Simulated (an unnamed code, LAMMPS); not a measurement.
# How settings change the result for glassy 96GeO2-4K2O (mol %) (81 atoms), part 2 of 2

One fixed geometry of glassy 96GeO2-4K2O (mol %) (81 atoms) is solved on a ladder of settings. A setting counts as converged where the r.m.s. difference of forces stays under 1 % of the r.m.s. force.

unnamed code; Kohn-Sham DFT, PBE, PAW (set soft_2), plane waves.

The cell: 26 Ge, 2 K and 53 O. The quench rate of 20 K/ps far exceeds what a furnace or splat quench reaches. The network of bonds at the start is that of the classical potential that made the cell. Only the Γ point is sampled in the main run, in a cell whose shortest periodic width is 11 Å.

So far. Step 8 (Support functions low): Forces differ from the reference by 4.3 meV/Å r.m.s., 0.37 % of their size, within a tolerance of 1 %; the energy by -7.9 meV/atom and the pressure by -0.093 GPa. It took 2.6 min and 14 cycles; the reference's time can't be set against it, since the two runs asked for unlike analyses.

### 12. Distances and neighbours

Bonds and neighbours are counted at the geometry of the runs.

Density 3.62 g/cm³, 15.93 Å³ an atom.

Pair distribution functions g(r), in bins of 0.2 Å:

```tsv
r (Å)	total	O-O	O-Ge	O-K	Ge-Ge	Ge-K	K-K
1.60	1.56	0.00	3.73	0.00	0.00	0.00	0.00
1.80	3.91	0.00	9.29	0.00	0.00	0.00	0.00
2.00	0.04	0.00	0.10	0.00	0.00	0.00	0.00
2.20	0.00	0.00	0.00	0.00	0.00	0.00	0.00
2.40	0.08	0.18	0.00	0.00	0.00	0.00	0.00
2.60	0.77	1.68	0.06	0.73	0.00	0.00	0.00
2.80	2.05	4.38	0.09	4.32	0.00	0.00	0.00
3.00	0.77	1.57	0.08	0.51	0.33	1.04	0.00
3.20	0.47	0.32	0.14	1.85	2.04	0.00	0.00
3.40	1.02	0.60	0.39	0.85	5.04	3.34	0.00
3.60	0.72	0.70	0.94	0.00	0.00	1.54	0.00
3.80	0.85	0.68	1.10	1.36	0.21	2.06	0.00
4.00	1.12	0.73	1.65	1.22	0.38	2.48	0.00
4.20	1.31	0.77	2.05	1.10	0.68	0.56	0.00
4.40	1.21	0.76	1.80	0.74	0.78	1.52	0.00
4.60	1.10	0.89	1.33	1.15	1.08	0.96	0.00
4.80	0.90	0.82	0.92	0.63	1.25	0.42	0.00
5.00	0.93	1.08	0.66	2.33	0.73	2.39	0.00
5.20	1.19	1.53	0.78	0.72	1.74	0.38	0.00
```

Bonds by pair of elements; cutoffs follow the first minimum of g(r), held within bounds set by covalent radii, and pairs that aren't listed don't count as bonded:

```tsv
pair A-B	cutoff (Å)	bonds	mean length (Å)	spread (Å)	shortest (Å)	B about A	A about B
O-Ge	2.27	106	1.74	0.056	1.64	2	4.08
O-K	3.15	9	2.8	0.125	2.58	0.17	4.5
```

The cutoff for O-K falls short of the minimum of g(r), so counts run low and odd coordinations can be artefacts.

How many atoms have how many bonded neighbours:

```tsv
element	mean	2	3	4	5	6
Ge	4.08	0	0	24	2	0
K	4.5	0	1	0	0	1
O	2.17	44	9	0	0	0
```

Bond angles, per cent of each kind in bins of 5°:

```tsv
angle (°)	O-Ge-O	Ge-O-Ge	O-K-O	Ge-O-K
50–55	0.0	0.0	5.6	0.0
55–60	0.0	0.0	16.7	0.0
60–65	0.0	0.0	5.6	0.0
65–70	0.0	0.0	0.0	0.0
70–75	0.0	0.0	0.0	0.0
75–80	0.0	0.0	5.6	5.9
80–85	1.8	0.0	0.0	5.9
85–90	1.2	0.0	5.6	11.8
90–95	2.4	0.0	0.0	5.9
95–100	11.6	0.0	11.1	23.5
100–105	12.2	0.0	0.0	5.9
105–110	31.1	0.0	16.7	11.8
110–115	17.7	1.8	0.0	5.9
115–120	11.6	1.8	5.6	0.0
120–125	5.5	3.7	0.0	5.9
125–130	1.8	1.8	5.6	11.8
130–135	0.6	7.4	0.0	0.0
135–140	0.6	5.6	11.1	0.0
140–145	0.0	7.4	5.6	0.0
145–150	1.2	20.4	0.0	0.0
150–155	0.0	16.7	5.6	5.9
155–160	0.0	13.0	0.0	0.0
160–165	0.0	9.3	0.0	0.0
165–170	0.6	7.4	0.0	0.0
170–175	0.0	3.7	0.0	0.0
```

Bond angles (no mean is given where the spread exceeds 20°):

```tsv
angle	count	mean (°)	spread (°)
O-Ge-O	164	109	10.9
Ge-O-Ge	54	149	13.3
O-K-O	18	-	-
Ge-O-K	17	105	18.8
```

Oxygen atoms by the number of network formers (Si, P, Ge, B, Al, As, Ga) bound to them:

```tsv
network formers bound to O	O atoms	per cent
0	0	0
1	1	1.9
2	51	96.2
3	1	1.9
```

Network units: each former by its oxygen neighbours and how many of them bridge to another former:

```tsv
former	O neighbours	bridging O	atoms
Ge	4	3	1
Ge	4	4	23
Ge	5	5	2
```

Bond length by coordination (bonds to H left out):

```tsv
element	coordination	atoms	mean bond length (Å)
Ge	4	24	1.73
Ge	5	2	1.83
K	3	1	2.83
K	6	1	2.78
O	2	44	1.74
O	3	9	2.08
```

Rings of the network by King's shortest-path rule, up to 12 atoms, one path for each pair of neighbours; H, halogens, alkali and alkaline-earth atoms are left out, and the last column divides by all other atoms, bonded or not:

```tsv
ring size (atoms)	rings	per network atom
8	5	0.063
10	17	0.215
12	12	0.152
```

First main peaks of g(r), for some of the pairs, lie near 2.8 Å (O-O), 1.7 Å (O-Ge), 2.8 Å (O-K) and 3.4 Å (Ge-Ge). The O-Ge-O angle averages 109° with a spread of 11°. 96 % of the oxygens bridge two formers (Ge) and 2 % are non-bridging; 2 % join three. The commonest Ge unit has 4 oxygens, 4 of them shared with other formers (23 of 26 atoms). Rings of 10 atoms are the most common (50 % of those counted); sizes run from 8 to 12, where the search stops.

Local excerpt of 10 atoms (numbers count through the whole input) about O63, which bears the longest force; x, y, z are measured from there.

```tsv
atom	x	y	z	distance (Å)	bonds	Löwdin charge (e)	Fx	Fy	Fz (eV/Å)
O63	0.00	0.00	0.00	0.00	2	-0.78	-3.39	-0.02	1.44
Ge20	1.55	-0.22	-0.48	1.64	4	1.63	1.38	1.16	-2.02
Ge19	-1.68	0.46	0.08	1.75	4	1.64	1.51	0.15	0.45
O72	1.43	-0.19	-2.20	2.63	2	-0.79	-0.64	-0.59	-0.27
O64	1.65	-2.06	-0.27	2.65	3	-0.69	0.48	-0.64	0.55
O46	-1.71	1.28	1.58	2.66	2	-0.81	-1.14	1.10	0.72
O55	2.65	0.93	-0.02	2.81	2	-0.75	1.25	0.39	1.56
O66	-2.08	1.67	-1.08	2.88	2	-0.77	-0.96	0.83	-1.30
O33	-2.76	-0.82	0.21	2.89	2	-0.77	0.78	-1.10	-0.94
O79	-0.50	-2.55	-2.29	3.46	2	-0.76	-1.07	0.75	0.71
```

The column of bonds counts only the pairs O-Ge within 2.27 Å, O-K within 3.15 Å; other neighbours, such as metal atoms beside each other in a compound, aren't counted, and periodic images can show an atom twice.

### 13. Summary of results

```
free energy per atom                             : -1787.6858 eV/atom
pressure                                         : 6.677 GPa
r.m.s. force component                           : 1.181 eV/Å
gap (highest filled to lowest empty level) : 0.9435 eV
wall time of the 7 DFT runs                      : 11 min
```

Tightening the reference moves its forces by 0.15 % with a cutoff of 600 eV and 0.92 % with the k-mesh 2×2×2, within the tolerance. Of the other numerical variants, support functions low (0.37 %) stays within 1 % of the reference; cutoff 250 eV (20 %) lies over 1 %. Among the changes of functional, dispersion, potentials or spin set against this reference, functional r2SCAN (500 eV) moves the forces most, by 155 meV/Å r.m.s. (13 %). At 81 atoms the run with support functions low takes roughly 5.0 times the time of plane waves (whose run also made extra analyses, so the like-for-like ratio is larger), in 14 SCF cycles against 9. Differences between support functions and plane waves include what basis error the plane-wave run still has.

The highest filled and lowest empty levels differ by 0.944 eV (at Γ alone); a semilocal functional tends to put such gaps too low. In a disordered cell it changes from sample to sample, and tail or defect levels can set it. 96 % of the oxygens bridge two formers (Ge) and 2 % are non-bridging; 2 % join three.

Caveats: The force components of 1.2 eV/Å r.m.s. reflect the temperature of the frame as well as the gap between the generating potential and DFT. The stress is far from hydrostatic: its diagonal is 9.0, 5.9, 5.2 GPa, compression counted positive. The pressure of 6.7 GPa is that of one thermal frame, in which the classical model's bond lengths enter as well as the volume, without the kinetic term.

Measured cost of this study's runs, whether or not they are used above (K2Ge26O53, 81 atoms), on shared hosts:

| program | run | level | k-mesh | cutoff | hardware | wall time |
| --- | --- | --- | --- | --- | --- | --- |
| unnamed code | SCF and DOS | PBE | 1×1×1 | 420 eV | 4 threads of Arm Neoverse V1 | 32 s |
| unnamed code | SCF and DOS (altered settings) | PBE | 1×1×1 | 250 eV | 4 threads of Arm Neoverse V1 | 14 s |
| unnamed code | SCF and DOS | PBE | 1×1×1 | 930 eV | 4 threads of Arm Neoverse V1 | 1.8 min |
| unnamed code | SCF and DOS | PBE | 1×1×1 | 600 eV | 4 threads of Arm Neoverse V1 | 42 s |
| unnamed code | SCF and DOS | r2SCAN | 1×1×1 | 500 eV | 4 threads of Arm Neoverse V1 | 62 s |
| unnamed code | SCF and DOS | PBE, low-accuracy support functions | 1×1×1 | 420 eV | 4 threads of Arm Neoverse V1 | 2.6 min |
| unnamed code | SCF and DOS | PBE | 2×2×2 | 420 eV | 4 threads of Arm Neoverse V1 | 4.2 min |

[Logs are printed without paths, hosts, clocks, repeated set-up lines and the standing remarks that a program may print on its own settings, such as how far it seeks lower states.]

[Hosts, paths, dates, database ids (printed as entryN), source tags and the programs' standing remarks are cut or masked in the printed files.]
